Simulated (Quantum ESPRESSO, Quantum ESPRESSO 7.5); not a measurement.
## BP(110), H on both faces: a series in the number of layers

Aim: how the results for BP(110), H on both faces change with the number of layers.

Main program and level: Quantum ESPRESSO 7.5; plane-wave DFT, PBE, GBRV ultrasoft pseudopotentials.

### 1. Starting point

The structure is cubic, space group F-43m (No. 216). The conventional cell has a = 4.550 Å, b = 4.550 Å, c = 4.550 Å, α = 90.00°, β = 90.00°, γ = 90.00°. Nearest to B lie 4 P at 1.97 Å. P has 4 B at 1.97 Å nearest. Farther neighbours are not listed.

Set-up: All atoms relax in a periodic cell with 16 Å of vacuum in the starting cell; runs with a sawtooth field of 0 and 0.1 V/Å and a dipole correction follow on the relaxed atoms, and bands along a path. Fermi-Dirac smearing of 0.002 Ry. The slabs take the lattice constants of the bulk relaxed by the same program.

Members 5, 6, 7 and 8 took the same steps and show in the table alone.

### 2. Relaxing cell and ions of the reference

The bulk crystal is relaxed in cell and atoms; the members are built on its lattice constants.

ref.vc.in

```
&control
  prefix = 'ref.vc'
  outdir = './out'
  pseudo_dir = './pseudo'
  nstep = 40
  forc_conv_thr = 0.0003
  calculation = 'vc-relax'
/
&system
  ibrav = 0
  nat = 4
  ntyp = 2
  ecutwfc = 50
  ecutrho = 250
  occupations = 'smearing'
  smearing = 'fd'
  degauss = 0.002
/
&electrons
  conv_thr = 1e-09
  mixing_beta = 0.4
  electron_maxstep = 120
/
&ions
/
&cell
  press_conv_thr = 0.3
/
ATOMIC_SPECIES
  B   10.8100  b_pbe_v1.4.uspp.F.UPF
  P   30.9738  p_pbe_v1.5.uspp.F.UPF
CELL_PARAMETERS angstrom
  4.55000000000000 0.00000000000000 0.00000000000000
  0.00000000000000 3.21733585439879 0.00000000000000
  0.00000000000000 0.00000000000000 3.21733585439879
ATOMIC_POSITIONS crystal
  B   0.000000000000 0.000000000000 0.000000000000
  P   0.250000000000 0.500000000000 0.000000000000
  B   0.500000000000 0.500000000000 0.500000000000
  P   0.750000000000 0.000000000000 0.500000000000
K_POINTS automatic
  5 7 7 0 0 0
```

On the command line:

```sh
OMP_NUM_THREADS=1 mpirun -n 4 pw.x -nk 4 -in ref.vc.in > ref.vc.out
```

The program printed:

```text
Program PWSCF v.7.5 starts
[citation notice left out]

     Parallel version (MPI & OpenMP), running on       4 processor cores
     Number of MPI processes:                 4
     Threads/MPI process:                     1

     MPI processes distributed on     1 nodes
[...]
Current dimensions of program PWSCF are:
     Max number of different atomic species (ntypx) = 10
     Max number of k-points (npk) =  40000
     Max angular momentum in pseudopotentials (lmaxx) =  4
     Found identity + ( -0.5000 -0.5000 -0.5000) symmetry
     This is a supercell, fractional translations are disabled
     Message from routine setup:
     using ibrav=0 with symmetry is DISCOURAGED, use correct ibrav instead

     K-points division:     npool     =       4
     Subspace diagonalization in iterative solution of the eigenvalue problem:
     a serial algorithm will be used

     G-vector sticks info
     --------------------
     sticks:   dense  smooth     PW     G-vecs:    dense   smooth      PW
     Sum        1045     837    247                21351    15271    2477

     Using Slab Decomposition

     bravais-lattice index     =            0
     lattice parameter (alat)  =       8.5983  a.u.
     unit-cell volume          =     317.8343 (a.u.)^3
     number of atoms/cell      =            4
     number of atomic types    =            2
     number of electrons       =        16.00
     number of Kohn-Sham states=           12
     kinetic-energy cutoff     =      50.0000  Ry
     charge density cutoff     =     250.0000  Ry
     scf convergence threshold =      1.0E-09
     mixing beta               =       0.4000
     number of iterations used =            8  plain     mixing
     energy convergence thresh.=      1.0E-04
     force convergence thresh. =      3.0E-04
     press convergence thresh. =      3.0E-01
     Exchange-correlation=  SLA  PW   PBX  PBC
                           (   1   4   3   4   0   0   0)
     nstep                     =           40

     celldm(1)=   8.598254  celldm(2)=   0.000000  celldm(3)=   0.000000
     celldm(4)=   0.000000  celldm(5)=   0.000000  celldm(6)=   0.000000

     crystal axes: (cart. coord. in units of alat)
               a(1) = (   1.000000   0.000000   0.000000 )
               a(2) = (   0.000000   0.707107   0.000000 )
               a(3) = (   0.000000   0.000000   0.707107 )

     reciprocal axes: (cart. coord. in units 2 pi/alat)
               b(1) = (  1.000000  0.000000  0.000000 )
               b(2) = (  0.000000  1.414214  0.000000 )
               b(3) = (  0.000000  0.000000  1.414214 )

     PseudoPot. # 1 for B  read from file:
     ./pseudo/b_pbe_v1.4.uspp.F.UPF
     Pseudo is Ultrasoft + core correction, Zval =  3.0
     Generated by new atomic code, or converted to UPF format
     Using radial grid of  781 points,  4 beta functions with:
                l(1) =   0
                l(2) =   0
                l(3) =   1
                l(4) =   1
     Q(r) pseudized with  8 coefficients,  rinner =    1.100   1.100   1.100

     PseudoPot. # 2 for P  read from file:
     ./pseudo/p_pbe_v1.5.uspp.F.UPF
     Pseudo is Ultrasoft + core correction, Zval =  5.0
     Generated by new atomic code, or converted to UPF format
     Using radial grid of  903 points,  6 beta functions with:
                l(1) =   0
                l(2) =   0
                l(3) =   1
                l(4) =   1
                l(5) =   2
                l(6) =   2
     Q(r) pseudized with  8 coefficients,  rinner =    1.300   1.300   1.300
                                                       1.300   1.300

     atomic species   valence    mass     pseudopotential
     B                 3.00    10.81000     B ( 1.00)
     P                 5.00    30.97380     P ( 1.00)

      8 Sym. Ops. (no inversion) found

   Cartesian axes

     site n.     atom                  positions (alat units)
         1        B      tau(   1) = (   0.0000000   0.0000000   0.0000000  )
         2        P      tau(   2) = (   0.2500000   0.3535534   0.0000000  )
         3        B      tau(   3) = (   0.5000000   0.3535534   0.3535534  )
         4        P      tau(   4) = (   0.7500000   0.0000000   0.3535534  )

     number of k points=    30  Fermi-Dirac smearing, width (Ry)=  0.0020
                       cart. coord. in units 2pi/alat
        k(    1) = (   0.0000000   0.0000000   0.0000000), wk =   0.0081633
        k(    2) = (   0.0000000   0.0000000   0.2020305), wk =   0.0326531
        k(    3) = (   0.0000000   0.0000000   0.4040610), wk =   0.0326531
        k(    4) = (   0.0000000   0.0000000   0.6060915), wk =   0.0326531
        k(    5) = (   0.0000000   0.2020305   0.2020305), wk =   0.0326531
        k(    6) = (   0.0000000   0.2020305   0.4040610), wk =   0.0653061
        k(    7) = (   0.0000000   0.2020305   0.6060915), wk =   0.0653061
        k(    8) = (   0.0000000   0.4040610   0.4040610), wk =   0.0326531
        k(    9) = (   0.0000000   0.4040610   0.6060915), wk =   0.0653061
        k(   10) = (   0.0000000   0.6060915   0.6060915), wk =   0.0326531
[...]
k(   30) = (   0.4000000   0.6060915   0.6060915), wk =   0.0653061

     Dense  grid:    21351 G-vectors     FFT dimensions: (  45,  32,  32)

     Smooth grid:    15271 G-vectors     FFT dimensions: (  40,  27,  27)

     Estimated max dynamical RAM per process >      38.85 MB

     Estimated total dynamical RAM >     139.76 MB

     Initial potential from superposition of free atoms

     starting charge      15.9991, renormalised to      16.0000
     Starting wfcs are   16 randomized atomic wfcs

     total cpu time spent up to now is        0.7 secs

     per-process dynamical memory:    25.2 Mb

     Self-consistent Calculation

     iteration #  1     ecut=    50.00 Ry     beta= 0.40
     Davidson diagonalization with overlap
     ethr =  1.00E-02,  avg # of iterations =  3.4

     total cpu time spent up to now is        1.0 secs

     total energy              =     -43.92600794 Ry
     estimated scf accuracy    <       0.30037034 Ry

     iteration #  2     ecut=    50.00 Ry     beta= 0.40
[...]
total energy              =     -43.94256335 Ry
     estimated scf accuracy    <       0.03783820 Ry

     iteration #  3     ecut=    50.00 Ry     beta= 0.40
[...]
total energy              =     -43.94602279 Ry
     estimated scf accuracy    <       0.00547218 Ry

     iteration #  4     ecut=    50.00 Ry     beta= 0.40
[...]
number of atoms/cell      =            4
     number of atomic types    =            2
     number of electrons       =        16.00
     number of Kohn-Sham states=           12
     kinetic-energy cutoff     =      50.0000  Ry
     charge density cutoff     =     250.0000  Ry
     scf convergence threshold =      1.0E-11
     mixing beta               =       0.4000
     number of iterations used =            8  plain     mixing
     press convergence thresh. =      3.0E-01
     Exchange-correlation=  SLA  PW   PBX  PBC
                           (   1   4   3   4   0   0   0)

     celldm(1)=   8.598254  celldm(2)=   0.000000  celldm(3)=   0.000000
     celldm(4)=   0.000000  celldm(5)=   0.000000  celldm(6)=   0.000000

     crystal axes: (cart. coord. in units of alat)
               a(1) = (   0.998992   0.000000   0.000000 )
               a(2) = (   0.000000   0.706620  -0.000000 )
               a(3) = (   0.000000  -0.000000   0.706620 )

     reciprocal axes: (cart. coord. in units 2 pi/alat)
               b(1) = (  1.001009 -0.000000 -0.000000 )
               b(2) = ( -0.000000  1.415187  0.000000 )
               b(3) = ( -0.000000  0.000000  1.415187 )

     PseudoPot. # 1 for B  read from file:
     ./pseudo/b_pbe_v1.4.uspp.F.UPF
     Pseudo is Ultrasoft + core correction, Zval =  3.0
     Generated by new atomic code, or converted to UPF format
     Using radial grid of  781 points,  4 beta functions with:
                l(1) =   0
                l(2) =   0
                l(3) =   1
                l(4) =   1
     Q(r) pseudized with  8 coefficients,  rinner =    1.100   1.100   1.100

     PseudoPot. # 2 for P  read from file:
     ./pseudo/p_pbe_v1.5.uspp.F.UPF
     Pseudo is Ultrasoft + core correction, Zval =  5.0
     Generated by new atomic code, or converted to UPF format
     Using radial grid of  903 points,  6 beta functions with:
                l(1) =   0
                l(2) =   0
                l(3) =   1
                l(4) =   1
                l(5) =   2
                l(6) =   2
     Q(r) pseudized with  8 coefficients,  rinner =    1.300   1.300   1.300
                                                       1.300   1.300

     atomic species   valence    mass     pseudopotential
     B                 3.00    10.81000     B ( 1.00)
     P                 5.00    30.97380     P ( 1.00)

      8 Sym. Ops. (no inversion) found

   Cartesian axes

     site n.     atom                  positions (alat units)
         1        B      tau(   1) = (   0.0000000   0.0000000   0.0000000  )
         2        P      tau(   2) = (   0.2497485   0.3533102  -0.0000000  )
         3        B      tau(   3) = (   0.4994959   0.3533102   0.3533102  )
         4        P      tau(   4) = (   0.7492433  -0.0000000   0.3533102  )

     number of k points=    30  Fermi-Dirac smearing, width (Ry)=  0.0020
                       cart. coord. in units 2pi/alat
        k(    1) = (   0.0000000   0.0000000   0.0000000), wk =   0.0081633
        k(    2) = (   0.0000000   0.0000000   0.2021696), wk =   0.0326531
        k(    3) = (   0.0000000   0.0000000   0.4043391), wk =   0.0326531
        k(    4) = (   0.0000000   0.0000000   0.6065087), wk =   0.0326531
        k(    5) = (   0.0000000   0.2021696   0.2021696), wk =   0.0326531
        k(    6) = (   0.0000000   0.2021696   0.4043391), wk =   0.0653061
        k(    7) = (   0.0000000   0.2021696   0.6065087), wk =   0.0653061
        k(    8) = (   0.0000000   0.4043391   0.4043391), wk =   0.0326531
        k(    9) = (   0.0000000   0.4043391   0.6065087), wk =   0.0653061
        k(   10) = (   0.0000000   0.6065087   0.6065087), wk =   0.0326531
[...]
k(   30) = (   0.4004037   0.6065087   0.6065087), wk =   0.0653061

     Dense  grid:    21231 G-vectors     FFT dimensions: (  45,  32,  32)

     Smooth grid:    15191 G-vectors     FFT dimensions: (  40,  27,  27)

     Estimated max dynamical RAM per process >      39.02 MB

     Estimated total dynamical RAM >     140.52 MB

     Initial potential from superposition of free atoms

     starting charge      15.9991, renormalised to      16.0000
     Starting wfcs are   16 randomized atomic wfcs

     total cpu time spent up to now is        8.3 secs

     per-process dynamical memory:    43.6 Mb

     Self-consistent Calculation

     iteration #  1     ecut=    50.00 Ry     beta= 0.40
     Davidson diagonalization with overlap
     c_bands:  1 eigenvalues not converged
     c_bands:  1 eigenvalues not converged
     c_bands:  1 eigenvalues not converged
     c_bands:  2 eigenvalues not converged
     c_bands:  2 eigenvalues not converged
     ethr =  1.00E-06,  avg # of iterations = 18.3

     total cpu time spent up to now is        9.3 secs

     total energy              =     -43.92402003 Ry
     estimated scf accuracy    <       0.31483000 Ry

[...]
iteration # 13     ecut=    50.00 Ry     beta= 0.40
[...]
End of self-consistent calculation

          k = 0.0000 0.0000 0.0000 (  1891 PWs)   bands (ev):

    -6.2626  -1.4395   0.5982   5.0466   5.0466   9.1388   9.1388   9.1419
    10.4959  10.8086  12.5401  12.5416

          k = 0.0000 0.0000 0.2022 (  1895 PWs)   bands (ev):

    -6.0189  -1.3709   0.7477   3.9106   5.2491   7.7604   8.1940   9.0098
    10.8492  12.5140  12.7850  13.0402

          k = 0.0000 0.0000 0.4043 (  1884 PWs)   bands (ev):

    -5.2993  -1.5793   1.1327   2.8376   5.5503   5.8328   6.4097   8.5464
    11.4967  13.5156  13.7118  14.4864

          k = 0.0000 0.0000 0.6065 (  1894 PWs)   bands (ev):

    -4.1512  -2.7295   1.9992   3.3319   3.5402   4.6735   6.7132   7.7110
    12.4657  13.4601  14.7239  15.8015

          k = 0.0000 0.2022 0.2022 (  1887 PWs)   bands (ev):

    -5.7758  -1.2831   0.8762   4.0760   4.1670   7.6486   7.7344   7.7362
    11.7809  12.4280  12.9452  14.4783

          k = 0.0000 0.2022 0.4043 (  1884 PWs)   bands (ev):

    -5.0585  -1.4170   1.1777   3.0495   4.7336   5.4965   6.3971   7.3838
    11.8330  13.1799  15.2442  15.5166

[...]
the Fermi energy is     9.8023 ev

!    total energy              =     -43.94686608 Ry
     estimated scf accuracy    <          2.4E-12 Ry
     smearing contrib. (-TS)   =      -0.00000000 Ry
     internal energy E=F+TS    =     -43.94686608 Ry

     The total energy is F=E-TS. E is the sum of the following terms:
     one-electron contribution =      13.36841807 Ry
     hartree contribution      =       2.54609208 Ry
     xc contribution           =     -17.97229114 Ry
     ewald contribution        =     -41.88908508 Ry

     convergence has been achieved in  13 iterations

     Forces acting on atoms (cartesian axes, Ry/au):

     atom    1 type  1   force =     0.00000000    0.00000000    0.00000000
     atom    2 type  2   force =     0.00000015    0.00000000    0.00000000
     atom    3 type  1   force =     0.00000000    0.00000000    0.00000000
     atom    4 type  2   force =    -0.00000015    0.00000000    0.00000000

     Total force =     0.000000     Total SCF correction =     0.000000
     SCF correction compared to forces is large: reduce conv_thr to get better values

     Computing stress (Cartesian axis) and pressure

          total   stress  (Ry/bohr**3)                   (kbar)     P=        0.04
  -0.00000097   0.00000000   0.00000000           -0.14        0.00        0.00
   0.00000000   0.00000086   0.00000000            0.00        0.13        0.00
   0.00000000   0.00000000   0.00000086            0.00        0.00        0.13

[...]
=------------------------------------------------------------------------------=
   JOB DONE.
=------------------------------------------------------------------------------=
```

Run time: 13 s. Hardware: 4 MPI ranks of Arm Neoverse V2, shared host; peak memory 0.3 GiB.

The steps of the relaxation:

```csv
step,energy less that of the first step (eV),largest force (eV/Å),volume (Å³)
1,0.0000,0.0001,47.10
2,-0.0001,0.0000,47.01
3,-0.0001,0.0000,46.99
4,-0.0001,0.0000,46.99
```

```csv
cell as run,before,after,change
a (Å),4.550,4.545,-0.1 %
b (Å),3.217,3.215,-0.1 %
c (Å),3.217,3.215,-0.1 %
volume (Å³/atom),11.77,11.75,-0.2 %
```

Final coordinates:

```cif
data_structure
_symmetry_space_group_name_H-M 'P 1'
_symmetry_Int_Tables_number 1
_cell_length_a 4.5454
_cell_length_b 3.2151
_cell_length_c 3.2151
_cell_angle_alpha 90.000
_cell_angle_beta 90.000
_cell_angle_gamma 90.000
_cell_volume 46.99
loop_
_atom_site_label
_atom_site_type_symbol
_atom_site_fract_x
_atom_site_fract_y
_atom_site_fract_z
_atom_site_occupancy
B1 B 0.00000 0.00000 0.00000 1
P2 P 0.25000 0.50000 0.00000 1
B3 B 0.50000 0.50000 0.50000 1
P4 P 0.75000 0.00000 0.50000 1
```

 The last row is no step: it is a fresh SCF in the final cell with a new plane-wave basis, +0 meV from the row before.

Read from the output:

| Property | Result |
| --- | --- |
| free energy | -597.9276 eV |
| Fermi energy | 9.802 eV |

(Part 1 of 11 ends here.)

[Logs are printed without paths, hosts, clocks, repeated set-up lines and the standing remarks that a program may print on its own settings, such as how far it seeks lower states.]

[Hosts, paths, dates, database ids (printed as entryN), source tags and the programs' standing remarks are cut or masked in the printed files.]

[Maps of the electrostatic potential energy from the unnamed code leave out the sawtooth potential of an applied field or a dipole correction, so their vacuum need not be flat; planar profiles and work functions include it.]
